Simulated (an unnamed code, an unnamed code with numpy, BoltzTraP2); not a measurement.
## KLuSe2 (invented, CuAu-ordered zincblende type): deformation potentials from strained cells

Wanted: volume and shear deformation potentials of KLuSe2 (invented, CuAu-ordered zincblende type), with elastic constants from the same runs. The cell was relaxed beforehand at this level; its volume lies 21.1 % under that of the starting entry.

Calculated with the unnamed code; DFT PBEsol, scalar-relativistic, plane waves, PAW.

Most raw output is cut from this account.

## Step 1: The structure

The structure is tetragonal, space group P-4m2 (No. 115). Conventional cell: a = 4.345 Å, b = 4.345 Å, c = 7.664 Å, α = 90.00°, β = 90.00°, γ = 90.00°. K has 4 Se at 3.17 Å nearest. Lu has 4 Se at 2.66 Å nearest. Nearest to Se lie 2 Lu at 2.66 Å and 2 K at 3.17 Å. Farther neighbours and most contacts between anions are not listed.

## Step 2: Tighter thresholds

The runs that follow take small differences, which need a base closer to rest than an ordinary relaxation gives.

Contents of input.yaml:

```yaml
crystal:
  lattice:
    - [4.3454923398, 0.0, 0.0]
    - [0.0, 4.3454923398, 0.0]
    - [0.0, 0.0, 7.663614254]
  atoms:
    - { symbol: K, position: [0.0, 0.0, 0.0] }
    - { symbol: Lu, position: [0.5, 0.5, 0.5] }
    - { symbol: Se, position: [0.0, 0.5, 0.3008164404] }
    - { symbol: Se, position: [0.5, 0.0, 0.6991835596] }
kpoints:
  mp_grid: { grid: [6, 6, 4] }
hamiltonian:
  xc: pbesol
scf:
  occupations: { method: fixed }
output:
  forces: true
  stress: true
  eigenvalues: true
relax:
  adjacent_minimum: "off"
  f_tol: 0.001
  max_steps: 60
  cell: { stress_tol: 0.01 }
```

Started as:

```bash
dft run input.yaml --threads 2 --pin off --max-ram 5120MiB --backend cpu --events-out ev --progress --plain --runs-dir out
```

Elapsed: 22 s, on 2 threads of Intel Xeon 6975P-C (Granite Rapids), shared host; peak memory 0.55 GiB.

Step by step:

```csv
step,energy less that of the first step (eV),largest force component (eV/Å),pressure (GPa),volume (Å³)
1,0.0000,0.0018,0.02,144.71
2,0.0000,0.0050,-0.01,144.80
3,0.0000,0.0014,-0.01,144.84
4,0.0000,0.0001,0.00,144.80
5*,0.0000,0.0001,0.00,144.80
```

Relaxation steps marked * repeat the geometry before them on a plane-wave basis chosen anew for their cell, so energy and pressure can jump there.

The run keeps the 8 symmetry operations that it works with, so distortions that break them were not tested.

```csv
"conventional cell, symmetrised",before,after,change
a (Å),4.345,4.344,-0.0 %
b (Å),4.345,4.344,-0.0 %
c (Å),7.664,7.674,+0.1 %
volume (Å³/atom),36.18,36.20,+0.1 %
```

Final coordinates:

```xyz
4
Lattice="4.3440 0.0000 0.0000 0.0000 4.3440 0.0000 0.0000 0.0000 7.6736" Properties=species:S:1:pos:R:3 pbc="T T T"
K     0.0000    0.0000    0.0000
Lu    2.1720    2.1720    3.8368
Se    0.0000    2.1720    2.3084
Se    2.1720    0.0000    5.3652
```

This step gave:

- free energy: -26981.5225 eV
- pressure: -0.001445 GPa
- energy per atom: -6745.3806 eV
- volume per atom: 36.20 Å³
- VBM k: 0, 0, 0
- CBM k: 0, 0, 0
- gap on the ground-state mesh: 2.449 eV
- direct gap on the ground-state mesh: 2.449 eV

The cell grew by 0.1 % in volume.

## Step 3: Effective masses

The curvature is taken from levels at small steps around each extremum, in 13 directions and at two step lengths.

Contents of input.yaml:

```yaml
crystal:
  lattice:
    - [4.3440003347, 0.0, 0.0]
    - [0.0, 4.3440003347, 0.0]
    - [0.0, 0.0, 7.6735894782]
  atoms:
    - { symbol: K, position: [0.0, 0.0, 0.0] }
    - { symbol: Lu, position: [0.5, 0.5, 0.5] }
    - { symbol: Se, position: [0.0, 0.5, 0.300826761] }
    - { symbol: Se, position: [0.5, 0.0, 0.699173239] }
kpoints:
  mp_grid: { grid: [6, 6, 4] }
hamiltonian:
  xc: pbesol
scf:
  occupations: { method: gaussian, width: 0.01 }
  n_extra_bands: 10
output:
  eigenvalues: true
  eigenstates:
    kpoints:
      - [0.0, 0.0, 0.0]
      - [0.005530953, 0.0, 0.0]
      - [0.0, 0.005530953, 0.0]
      - [0.0, 0.0, 0.009770318]
      - [0.003910974, 0.003910974, 0.0]
      - [0.003910974, -0.003910974, 0.0]
      - [0.003910974, 0.0, 0.006908658]
      - [0.003910974, 0.0, -0.006908658]
      [... 204 more points cut here ...]
checkpoint:
  read: start.run
  write: ck
  compress: false
  write_wavefunctions: false
  write_every: 100000
```

Run time: 24 s. Hardware: 2 threads; peak memory 0.9 GiB; 49 s of CPU time.

Numbers from this step:

```yaml
gap: 2.449 eV
least_direct_gap_at_the_extrema: 2.449 eV
```

Principal masses from central differences at 0.008 and 0.03 1/Å; none where several bands meet, where no mass tensor could be fitted or where the gap at the point is too small for a parabola. Band extrema:

```csv
band,point,k1,k2,k3,valleys in the zone,degeneracy,E - E_VBM (eV),direct gap there (eV),m1 (m_e),m2 (m_e),m3 (m_e),DOS mass of one valley (m_e),conductivity mass (m_e),non-parabolicity (1/eV)
conduction,Γ,0,0,0,1,1,2.449,2.449,0.333,0.333,0.543,0.392,0.382,-
conduction,M,-0.5,-0.5,0,1,2,2.772,3.078,-,-,-,-,-,-
valence,Γ,0,0,0,1,2,0,2.449,-,-,-,-,-,-
valence,M,-0.5,-0.5,0,1,1,-0.3057,3.078,0.903,7.26,7.26,3.63,2.17,-
```

The refined gap is 2.449 eV, within a few meV of the value on the ground-state mesh. Spin–orbit coupling is left out, and with these heavy atoms it can move the edges and change the masses.

## Step 4: Strained cell: uniform, +0.5 %

Uniform scaling of the cell gives the volume potentials and the stiffness against it.

The cell differs from the one that the last finished run ended in (a 4.344 → 4.366 Å, b 4.344 → 4.366 Å, c 7.674 → 7.712 Å).

Contents of input.yaml:

```yaml
crystal:
  lattice:
    - [4.3657203364, 0.0, 0.0]
    - [0.0, 4.3657203364, 0.0]
    - [0.0, 0.0, 7.7119574256]
  atoms:
    - { symbol: K, position: [0.0, 0.0, 0.0] }
    - { symbol: Lu, position: [0.5, 0.5, 0.5] }
    - { symbol: Se, position: [0.0, 0.5, 0.300826761] }
    - { symbol: Se, position: [0.5, 0.0, 0.699173239] }
kpoints:
  mp_grid: { grid: [6, 6, 4] }
hamiltonian:
  xc: pbesol
scf:
  occupations: { method: gaussian, width: 0.01 }
  n_extra_bands: 8
output:
  forces: true
  stress: true
  eigenvalues: true
  eigenstates: { kpoints: [[0.0, 0.0, 0.0], [0.5, 0.5, 0.0], [0.0, 0.0, 0.0]] }
  write_potential: true
  volumetric_format: npy
relax:
  adjacent_minimum: "off"
  f_tol: 0.002
  max_steps: 30
```

Wall time 22 s (2 threads); peak memory 0.55 GiB; 42 s of CPU time.

Relaxation path:

```csv
step,energy less that of the first step (eV),largest force component (eV/Å)
1,0.0000,0.0775
2,-0.0006,0.0378
3,-0.0008,0.0000
4,-0.0008,0.0001
```

The run keeps the 8 symmetry operations that it works with, so distortions that break them were not tested.

The atoms that moved most (Å):

```csv
atom,dx,dy,dz,length
Se3,0.000,0.000,0.011,0.011
Se4,0.000,0.000,-0.011,0.011
```

The relaxed structure:

```xyz
4
Lattice="4.3657 0.0000 0.0000 0.0000 4.3657 0.0000 0.0000 0.0000 7.7120" Properties=species:S:1:pos:R:3 pbc="T T T"
K     0.0000    0.0000    0.0000
Lu    2.1829    2.1829    3.8560
Se    0.0000    2.1829    2.3309
Se    2.1829    0.0000    5.3811
```

From the run's Fermi level; bands 1 to 33 are filled. Levels at the listed points:

```csv
k1,k2,k3,band 31 (eV),band 32 (eV),band 33 (eV),band 34 (eV),band 35 (eV),band 36 (eV)
0,0,0,-2.404,-1.207,-1.207,1.207,2.331,2.382
0.5,0.5,0,-1.877,-1.877,-1.501,1.57,1.57,2.74
0,0,0,-2.404,-1.207,-1.207,1.207,2.331,2.382
```

The pressure is -0.38 GPa.

First to last step the energy falls by 0.001 eV; the largest move, 0.011 Å, is that of Se3 and 1 other atom alike.

## Step 5: Strained cell: uniform, -0.5 %

The opposite sign, so that central differences cancel the even orders.

The cell differs from the one that the last finished run ended in (a 4.366 → 4.322 Å, b 4.366 → 4.322 Å, c 7.712 → 7.635 Å).

input.yaml: that of step 4 with these lines changed.

```diff
@@ -2,5 +2,5 @@
   lattice:
-    - [4.3657203364, 0.0, 0.0]
-    - [0.0, 4.3657203364, 0.0]
-    - [0.0, 0.0, 7.7119574256]
+    - [4.322280333, 0.0, 0.0]
+    - [0.0, 4.322280333, 0.0]
+    - [0.0, 0.0, 7.6352215309]
   atoms:
```

Wall time 23 s (2 threads); peak memory 0.54 GiB.

Relaxation path:

```csv
step,energy less that of the first step (eV),largest force component (eV/Å)
1,0.0000,0.0811
2,-0.0006,0.0464
3,-0.0009,0.0000
4,-0.0009,0.0000
```

Forces are held to the 8 operations that the run works with; a distortion that breaks them can't arise in this run.

The atoms that moved most (Å):

```csv
atom,dx,dy,dz,length
Se4,0.000,0.000,0.011,0.011
Se3,0.000,0.000,-0.011,0.011
```

The relaxed structure:

```cif
data_structure
_symmetry_space_group_name_H-M 'P 1'
_symmetry_Int_Tables_number 1
_cell_length_a 4.3223
_cell_length_b 4.3223
_cell_length_c 7.6352
_cell_angle_alpha 90.000
_cell_angle_beta 90.000
_cell_angle_gamma 90.000
_cell_volume 142.64
loop_
_atom_site_label
_atom_site_type_symbol
_atom_site_fract_x
_atom_site_fract_y
_atom_site_fract_z
_atom_site_occupancy
K1 K 0.00000 0.00000 0.00000 1
Lu2 Lu 0.50000 0.50000 0.50000 1
Se3 Se 0.00000 0.50000 0.29943 1
Se4 Se 0.50000 0.00000 0.70057 1
```

From the run's Fermi level; bands 1 to 33 are filled. Levels at the listed points:

```csv
k1,k2,k3,band 31 (eV),band 32 (eV),band 33 (eV),band 34 (eV),band 35 (eV),band 36 (eV)
0,0,0,-2.441,-1.242,-1.242,1.242,2.247,2.359
0.5,0.5,0,-1.926,-1.926,-1.56,1.524,1.524,2.774
0,0,0,-2.441,-1.242,-1.242,1.242,2.247,2.359
```

The pressure is 0.41 GPa.

## Step 6: Strained cell: along x, +0.5 %

A stretch along x gives the potentials and stresses for that axis.

The cell differs from the one that the last finished run ended in (a 4.322 → 4.366 Å, b 4.322 → 4.344 Å, c 7.635 → 7.674 Å).

input.yaml: that of step 5 with these lines changed.

```diff
@@ -2,5 +2,5 @@
   lattice:
-    - [4.322280333, 0.0, 0.0]
-    - [0.0, 4.322280333, 0.0]
-    - [0.0, 0.0, 7.6352215309]
+    - [4.3657203364, 0.0, 0.0]
+    - [0.0, 4.3440003347, 0.0]
+    - [0.0, 0.0, 7.6735894782]
   atoms:
```

The job ended after 28 s (2 threads; peak memory 0.6 GiB; 54 s of CPU time).

Relaxation path:

```csv
step,energy less that of the first step (eV),largest force component (eV/Å)
1,0.0000,0.0632
2,0.0000,0.0747
3,-0.0003,0.0019
4,-0.0003,0.0019
```

Forces are held to the 4 operations that the run works with; a distortion that breaks them can't arise in this run.

Final coordinates:

```xyz
4
Lattice="4.3657 0.0000 0.0000 0.0000 4.3440 0.0000 0.0000 0.0000 7.6736" Properties=species:S:1:pos:R:3 pbc="T T T"
K     0.0000    0.0000   -0.0023
Lu    2.1829    2.1720    3.8336
Se    0.0000    2.1720    2.3151
Se    2.1829    0.0000    5.3640
```

From the run's Fermi level; bands 1 to 33 are filled. Levels at the listed points:

```csv
k1,k2,k3,band 31 (eV),band 32 (eV),band 33 (eV),band 34 (eV),band 35 (eV),band 36 (eV)
0,0,0,-2.416,-1.245,-1.212,1.212,2.3,2.376
0.5,0.5,0,-1.904,-1.888,-1.522,1.54,1.555,2.737
0,0,0,-2.416,-1.245,-1.212,1.212,2.3,2.376
```

## Step 7: Strained cell: along x, -0.5 %

The cell differs from the one that the last finished run ended in (a 4.366 → 4.322 Å).

input.yaml: that of step 6 with these lines changed.

```diff
@@ -2,3 +2,3 @@
   lattice:
-    - [4.3657203364, 0.0, 0.0]
+    - [4.322280333, 0.0, 0.0]
     - [0.0, 4.3440003347, 0.0]
```

The job ended after 31 s (2 threads; peak memory 0.61 GiB; 62 s of CPU time).

The steps of the relaxation:

```csv
step,energy less that of the first step (eV),largest force component (eV/Å)
1,0.0000,0.0659
2,0.0000,0.0795
3,-0.0003,0.0018
4,-0.0003,0.0019
```

The run keeps the 4 symmetry operations that it works with, so distortions that break them were not tested.

The relaxed structure:

```cif
data_structure
_symmetry_space_group_name_H-M 'P 1'
_symmetry_Int_Tables_number 1
_cell_length_a 4.3223
_cell_length_b 4.3440
_cell_length_c 7.6736
_cell_angle_alpha 90.000
_cell_angle_beta 90.000
_cell_angle_gamma 90.000
_cell_volume 144.08
loop_
_atom_site_label
_atom_site_type_symbol
_atom_site_fract_x
_atom_site_fract_y
_atom_site_fract_z
_atom_site_occupancy
K1 K 0.00000 0.00000 0.00031 1
Lu2 Lu 0.50000 0.50000 0.50041 1
Se3 Se 0.00000 0.50000 0.29996 1
Se4 Se 0.50000 0.00000 0.69932 1
```

From the run's Fermi level; bands 1 to 33 are filled. Levels at the listed points:

```csv
k1,k2,k3,band 31 (eV),band 32 (eV),band 33 (eV),band 34 (eV),band 35 (eV),band 36 (eV)
0,0,0,-2.424,-1.253,-1.22,1.22,2.261,2.35
0.5,0.5,0,-1.93,-1.915,-1.555,1.523,1.537,2.76
0,0,0,-2.424,-1.253,-1.22,1.22,2.261,2.35
```

First to last step the energy falls by 0.000 eV; the largest move, 0.007 Å, is that of Se3.

## Step 8: Strained cell: along z, +0.5 %

A stretch along z gives the potentials and stresses for that axis.

The cell differs from the one that the last finished run ended in (a 4.322 → 4.344 Å, c 7.674 → 7.712 Å).

input.yaml: that of step 7 with these lines changed.

```diff
@@ -2,5 +2,5 @@
   lattice:
-    - [4.322280333, 0.0, 0.0]
+    - [4.3440003347, 0.0, 0.0]
     - [0.0, 4.3440003347, 0.0]
-    - [0.0, 0.0, 7.6735894782]
+    - [0.0, 0.0, 7.7119574256]
   atoms:
```

The job ended after 17 s (2 threads; peak memory 0.55 GiB; 34 s of CPU time).

From the run's Fermi level; bands 1 to 33 are filled. Levels at the listed points:

```csv
k1,k2,k3,band 31 (eV),band 32 (eV),band 33 (eV),band 34 (eV),band 35 (eV),band 36 (eV)
0,0,0,-2.412,-1.215,-1.215,1.215,2.293,2.357
0.5,0.5,0,-1.903,-1.903,-1.533,1.553,1.553,2.763
0,0,0,-2.412,-1.215,-1.215,1.215,2.293,2.357
```

## Step 9: Strained cell: along z, -0.5 %

The cell differs from the one that the last finished run ended in (c 7.712 → 7.635 Å).

input.yaml: that of step 8 with these lines changed.

```diff
@@ -4,3 +4,3 @@
     - [0.0, 4.3440003347, 0.0]
-    - [0.0, 0.0, 7.7119574256]
+    - [0.0, 0.0, 7.6352215309]
   atoms:
```

The job ended after 18 s (2 threads; peak memory 0.52 GiB; 36 s of CPU time).

From the run's Fermi level; bands 1 to 33 are filled. Levels at the listed points:

```csv
k1,k2,k3,band 31 (eV),band 32 (eV),band 33 (eV),band 34 (eV),band 35 (eV),band 36 (eV)
0,0,0,-2.432,-1.234,-1.234,1.234,2.286,2.386
0.5,0.5,0,-1.899,-1.899,-1.527,1.541,1.541,2.751
0,0,0,-2.432,-1.234,-1.234,1.234,2.286,2.386
```

## Step 10: Deformation potentials

Levels of different cells share no zero. Differences between bands need none; single edges are taken against the potential at the nuclei and a deep semicore band.

This step: DFT PBEsol, scalar-relativistic, plane waves, PAW (unnamed code with numpy post-processing).

Numbers from this step:

```yaml
modulus_for_uniform_scaling_voigt: 26.3 GPa
conduction_volume_potential: -0.314 eV, from the deepest semicore band
valence_volume_potential: 2.04 eV, from the deepest semicore band
longitudinal_constants: 39.1, 39.1, 46.7 GPa, along x, y and z of the run's Cartesian frame, ions relaxed
effective_acoustic_potentials: 0.45, 3.43 eV, electrons and holes, as the scattering model takes them: the volume part, with a shear part where a uniaxial potential or b and d were obtained; below cubic symmetry the r.m.s. over the strain directions that were run, each counted once
bulk_modulus: 25.2 GPa
volume_deformation_potential_of_the_gap: -2.354 eV, dE_gap/dlnV
pressure_coefficient_of_the_gap: 75.4 meV/GPa
```

Central differences at +-0.005; hydro per unit volume strain; mean over a degenerate set; potential at the nuclei: smooth potential under a Gaussian of 0.2 Å, mean over atoms; neither reference gives absolute potentials. Deformation, by row:

```csv
strain,band,point,kx (Å⁻¹),ky (Å⁻¹),kz (Å⁻¹),"dE/d(strain), from the electrostatic potential at the nuclei (eV)",the same from the deepest semicore band (eV),lowest branch less the mean (eV),highest branch less the mean (eV)
hydro,conduction,Γ,0,0,0,-1.026,-0.314,-,-
hydro,conduction,M,-0.723,-0.723,0,1.713,2.425,0,0
hydro,valence,Γ,0,0,0,1.328,2.04,0,0
xx,conduction,Γ,0,0,0,-1.408,-0.238,-,-
xx,conduction,M,-0.723,-0.723,0,1.143,2.313,-1.461,1.461
xx,valence,Γ,0,0,0,0.179,1.35,-3.306,3.306
zz,conduction,Γ,0,0,0,-0.255,-0.594,-,-
zz,conduction,M,-0.723,-0.723,0,2.867,2.528,0,0
zz,valence,Γ,0,0,0,3.624,3.285,0,0
```

One per cent more volume, by uniform scaling, moves the gap of 2.45 eV by -24 meV.

## Step 11: Summary of results

```yaml
modulus_for_uniform_scaling_voigt: 26.3 GPa
conduction_volume_potential: -0.314 eV, from the deepest semicore band
valence_volume_potential: 2.04 eV, from the deepest semicore band
longitudinal_constants: 39.1, 39.1, 46.7 GPa, along x, y and z of the run's Cartesian frame, ions relaxed
effective_acoustic_potentials: 0.45, 3.43 eV, electrons and holes, as the scattering model takes them: the volume part, with a shear part where a uniaxial potential or b and d were obtained; below cubic symmetry the r.m.s. over the strain directions that were run, each counted once
bulk_modulus: 25.2 GPa
volume_deformation_potential_of_the_gap: -2.354 eV, dE_gap/dlnV
pressure_coefficient_of_the_gap: 75.4 meV/GPa
```

In words: The gap changes by -2.35 eV per unit of uniform volume strain, and by 75 meV per GPa of hydrostatic pressure. Uniform shrinking of the cell opens the gap. Pressure strains the axes unevenly, so the pressure coefficient follows from the strain along each axis and is not the volume potential over the bulk modulus. Differences between bands need no reference. Shifts of a single edge depend on the reference, and neither one used here is absolute. Spin–orbit coupling is left out, which can shift and split bands of the heavier elements. The structure was built on a prototype and is not known to exist; its stability against other structures was not tested. Below cubic symmetry pressure strains the axes unequally, so the pressure coefficient is built from the potentials along the axes and differs from −a/B.

[Launcher and loader lines and one remark on files are left out of these logs.]

[Logs are printed without paths, hosts, clocks, repeated set-up lines and the standing remarks that a program may print on its own settings, such as how far it seeks lower states.]

[Hosts, paths, dates, database ids (printed as entryN), source tags and the programs' standing remarks are cut or masked in the printed files.]
